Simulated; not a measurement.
Entries from a set of simulations; values are calculated unless marked as measured.

```cif
data_cav2cd2
_symmetry_space_group_name_H-M 'P-3m1'
_symmetry_Int_Tables_number 164
_cell_length_a 5.0136
_cell_length_b 5.0136
_cell_length_c 5.5863
_cell_angle_alpha 90.000
_cell_angle_beta 90.000
_cell_angle_gamma 120.000
_cell_volume 121.61
loop_
_atom_site_label
_atom_site_type_symbol
_atom_site_symmetry_multiplicity
_atom_site_Wyckoff_symbol
_atom_site_fract_x
_atom_site_fract_y
_atom_site_fract_z
_atom_site_occupancy
Cd1 Cd 2 d 0.66667 0.33333 0.34142 1
V1 V 2 d 0.66667 0.33333 0.83670 1
Ca1 Ca 1 a 0.00000 0.00000 0.00000 1
_calc_subject 'A hypothetical structure for CaV2Cd2'
_calc_method 'DFT, PBE, plane-wave PAW, files of the set soft_1, scalar-relativistic, ferromagnetic start, cell and ions relaxed at zero pressure; PAW set soft_1'
_calc_program 'unnamed code'
_calc_settings 'cutoff 420 eV, 7×7×4 k-mesh, Fermi-Dirac occupations, smearing width 0.05 eV, collinear spin, PAW set soft 1, starting moments 0 0 2 2 0 μB'
_calc_cost '1 run, 82 s in all on 4 threads of Arm Neoverse V2, shared host (the runs of this entry)'
_calc_notes 'In doubt: warnings of the run leave room for a lower electronic state, so energies may not be the lowest and differences between runs may mislead. The run is spin-polarised, with a total moment of 6.75 μB a cell (absolute 6.88). The program’s warnings: other magnetic order. The program estimates, without running it, that another magnetic order lies lower than the one relaxed here.'
_calc_space_group_relaxed 'P-3m1'
_calc_conventional_cell 'a = 5.014, b = 5.014, c = 5.586 Å; α = 90.0°, β = 90.0°, γ = 120.0°'
_calc_volume_per_atom '24.32 Å³ (guess 22.85)'
_calc_total_moment '6.75 μB in the cell of 5 atoms'
```

[Logs are printed without paths, hosts, clocks, repeated set-up lines and the standing remarks that a program may print on its own settings, such as how far it seeks lower states.]

[Hosts, paths, dates, database ids (printed as entryN), source tags and the programs' standing remarks are cut or masked in the printed files.]
